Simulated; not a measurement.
# Lattice dynamics of ScBi (model cell, started as zinc blende), part 3 of 3

Aim: the vibrations of ScBi (model cell, started as zinc blende), their spectra, and whether the structure is stable.

DFT PBEsol, scalar-relativistic, plane waves, norm-conserving pseudopotentials.

So far. Step 3 (Relaxing to small forces for the phonons): The forces vanish by symmetry and the pressure is -0.002 GPa, within the tolerances set. The cell now holds 36.58 Å³/atom. Step 4 (Modes at Γ): Before it was imposed, the acoustic sum rule was missed by 8.8e-5 eV/Å² and the charge sum rule by 8.2e-4 e. Small misses are needed for a sound result but don't prove that mesh and cutoff are converged. The lowest optical mode is real, 189 cm⁻¹. The relaxed cell has a = 6.639 Å (conventional setting).

The structure was built from a prototype and need not be the compound's stable phase.

### 5. Phonons on a q mesh (continued)

Interpolated from a 4×4×4 q mesh, with the LO-TO term (at Γ the limit along the path; where Γ stands inside the path, tables give the limit on arrival). Phonon branches along the path, in cm⁻¹:

```csv
point,branch 1,branch 2,branch 3,branch 4,branch 5,branch 6
Γ,0,0,0,189,189,219
halfway,15,15,61,191,191,216
X,20,20,90,193,193,211
halfway,19,25,90,193,194,209
U,17,30,89,194,195,205
jump to K,17,30,89,194,195,205
halfway,12,24,62,192,193,214
Γ,0,0,0,189,189,219
halfway,10,10,54,191,191,218
L,15,15,77,194,194,215
halfway,20,27,83,194,195,207
W,28,30,89,194,196,201
halfway,24,25,90,194,194,207
X,20,20,90,193,193,211
```

The phonon branches as a text plot (rows in cm⁻¹):

```
    214 |**************        **********************          **
    204 |              ********                      **********
    195 |    ***********************       **********************
    186 |****                     *********
    176 |
    167 |
    157 |
    148 |
    139 |
    129 |
    120 |
    110 |
    101 |
     92 |           *******                              ********
     82 |        ***       ****                    ******
     73 |       *              *               ****
     63 |      *                *            **
     54 |    **                  *          *
     45 |                         **       *
     35 |   *              *              *
     26 |  *      **  ***** *****   *    *          ************
     16 | *    ***  ************ *** *  *    **********        **
      7 |    **                 **  **     **
     -2 |****                     *********
         Γ           X  U|K            Γ         L        W     X
```

The phonon density of states has structure finer than the step of the table below, so its rows give means over 5 cm⁻¹, whole bins alone (the curve runs from -7 to 219 cm⁻¹). Peaks (cm⁻¹: height): 21.0: 0.142, 193.0: 0.515, 209.0: 0.0783.

Tetrahedra on a 16×16×16 mesh, mean over bins of 2 cm-1. Interpolated from a 4×4×4 q mesh. Phonon density of states against wavenumber; means over each step:

```csv
wavenumber (cm⁻¹),phonon density of states (1/cm⁻¹/cell)
0,0.00504
5,0.00819
10,0.0201
15,0.0764
20,0.131
25,0.1000
30,0.0563
35,0.00259
40,0.00262
45,0.00356
50,0.00490
55,0.00660
60,0.00888
65,0.0121
70,0.0171
75,0.0278
80,0.0400
85,0.0470
90,0.0247
95,0
100,0
105,0
110,0
115,0
120,0
125,0
130,0
135,0
140,0
145,0
150,0
155,0
160,0
165,0
170,0
175,0
180,0
185,8.8e-4
190,0.130
195,0.268
200,0.00537
205,0.0573
210,0.0738
215,0.0541
```

The partial phonon density of states has structure finer than the step of the table below, so its rows give means over 5 cm⁻¹, whole bins alone (the curve runs from -16.9 to 235 cm⁻¹). Peaks (cm⁻¹: height): Bi 19.6: 0.110, 86.2: 0.047, 193.9: 0.0474; Sc 193.9: 0.280, 208.2: 0.0710.

Phonopy on the run's constants, 15x15x15 mesh, Gaussian sigma 2.0 cm-1. Interpolated from a 4×4×4 q mesh. The partial phonon density of states by wavenumber; means over each step; values in 1/cm⁻¹/cell:

```csv
wavenumber (cm⁻¹),Bi,Sc
-10,8.5e-4,1.8e-4
-5,0.00439,9.2e-4
0,0.00277,5.7e-4
5,0.00766,0.00154
10,0.0195,0.00375
15,0.0659,0.0118
20,0.104,0.0179
25,0.0866,0.0143
30,0.0487,0.00776
35,0.00504,8.2e-4
40,0.00231,4.0e-4
45,0.00301,4.8e-4
50,0.00450,6.7e-4
55,0.00562,7.5e-4
60,0.00816,9.7e-4
65,0.0111,0.00112
70,0.0157,0.00131
75,0.0261,0.00166
80,0.0374,0.00167
85,0.0443,0.00102
90,0.0253,2.3e-4
95,0.00106,3.2e-6
100,0,0
105,0,0
110,0,0
115,0,0
120,0,0
125,0,0
130,0,0
135,0,0
140,0,0
145,0,0
150,0,0
155,0,0
160,0,0
165,0,0
170,0,0
175,0,0
180,1.3e-6,5.2e-6
185,7.5e-4,0.00382
190,0.0209,0.118
195,0.0341,0.202
200,0.00320,0.0285
205,0.00135,0.0522
210,0.00335,0.0673
215,0.00461,0.0475
220,0.00169,0.0119
225,3.0e-5,1.8e-4
230,0,0
```

Second derivatives of the energy by pair, one row for each kind of neighbour of each atom listed. Each entry sums the pair over the periodic images of the supercell that the q mesh stands for, and in a polar crystal it holds the long-range dipole part too. Force constants by pair, by row:

```csv
atom,neighbour,distance (Å),third of the trace (eV/Å²),along the pair's line (eV/Å²)
Sc1,itself,0,5.827,–
Sc1,Bi,2.875,-1.266,-3.642
Sc1,Sc,4.695,-0.0348,-0.2877
Sc1,Bi,5.505,-0.0359,0.0816
Sc1,Sc,6.639,-0.0199,-0.0806
Sc1,Bi,7.235,0.0386,0.0993
Bi2,itself,0,5.076,–
Bi2,Sc,2.875,-1.266,-3.642
Bi2,Bi,4.695,0.0152,-0.2352
Bi2,Sc,5.505,-0.0359,0.0816
Bi2,Bi,6.639,-0.0076,-0.043
Bi2,Sc,7.235,0.0386,0.0993
```

Symmetry leaves 8 wavevectors to solve. The lowest mode among them, the acoustic zeros apart, lies at q = (0, 0, 0.25) and is real, 10.3 cm⁻¹. Between them the interpolated path dips to 7i cm⁻¹.

### 6. Summary of results

```yaml
space_group_after_relaxation_within_0p01_a: F-43m
volume_per_atom: 36.6 Å³
gap_on_the_k_mesh: 1.29 eV
highest_optical_mode_at_the_zone_centre_no_lo_to_term: 189 cm⁻¹
top_of_the_zone_centre_spectrum_with_the_field: 219 cm⁻¹
lowest_optical_zone_centre_mode: 189 cm⁻¹
mean_high_frequency_dielectric_constant: 10.4
mean_static_dielectric_constant: 14.0
largest_born_charge_third_of_the_trace: 2.64 e
lowest_mode_on_the_q_mesh_acoustic_modes_at_gamma_apart: 10.3 cm⁻¹
highest_frequency_on_the_path_or_at_a_solved_wavevector: 219 cm⁻¹
imaginary_modes_on_the_4x4x4_q_mesh: none
```

**Reading.** No mode is imaginary at the 8 irreducible wavevectors solved, but between them the interpolated path dips to 7.1i cm⁻¹, so stability is not settled. Without the field, the optical modes at Γ form one degenerate level at 189 cm⁻¹. The highest mode in this list at Γ, 188.6 cm⁻¹, is mostly motion of Sc (82 % of the kinetic energy). With the macroscopic field of the longitudinal modes the top of the zone-centre spectrum lies at 219 cm⁻¹, against 189 cm⁻¹ without it. Lattice motion raises the mean dielectric constant from 10.38 to 13.96. The strongest infrared line is at 189 cm⁻¹. Averaged over orientations, the strongest Raman line at 532 nm and 300 K is at 189 cm⁻¹, among the modes without the field; their longitudinal partners can be Raman active too. The tensors are the static, non-resonant ones, while 532 nm light (2.33 eV) lies above the computed gap. The program warns that the interpolation holds no quadrupole term, so branches close to Γ can be off in this crystal. Spin-orbit coupling is left out, which can matter for the heavy elements here. The starting cell was built on a prototype and not taken from a measurement, so the phase need not exist. These are harmonic frequencies at zero temperature: anharmonic shifts, linewidths and thermal expansion are left out.

Measured cost of this study's runs, whether or not they are used above (PBEsol, ScBi, 2 atoms, cutoff 1061.2 eV), all on 4 threads of Arm Neoverse V2, shared host:

| run | k-mesh | q-mesh | wall time |
| --- | --- | --- | --- |
| cell relaxation | 6×6×6 | – | 6.5 s |
| cell relaxation | 8×8×8 | – | 5.9 s |
| DFPT phonons and Raman tensors | 8×8×8 | – | 3.2 min |
| DFPT phonons | 8×8×8 | 4×4×4 | 5.8 min |

[Logs are printed without paths, hosts, clocks, repeated set-up lines and the standing remarks that a program may print on its own settings, such as how far it seeks lower states.]

[Hosts, paths, dates, database ids (printed as entryN), source tags and the programs' standing remarks are cut or masked in the printed files.]
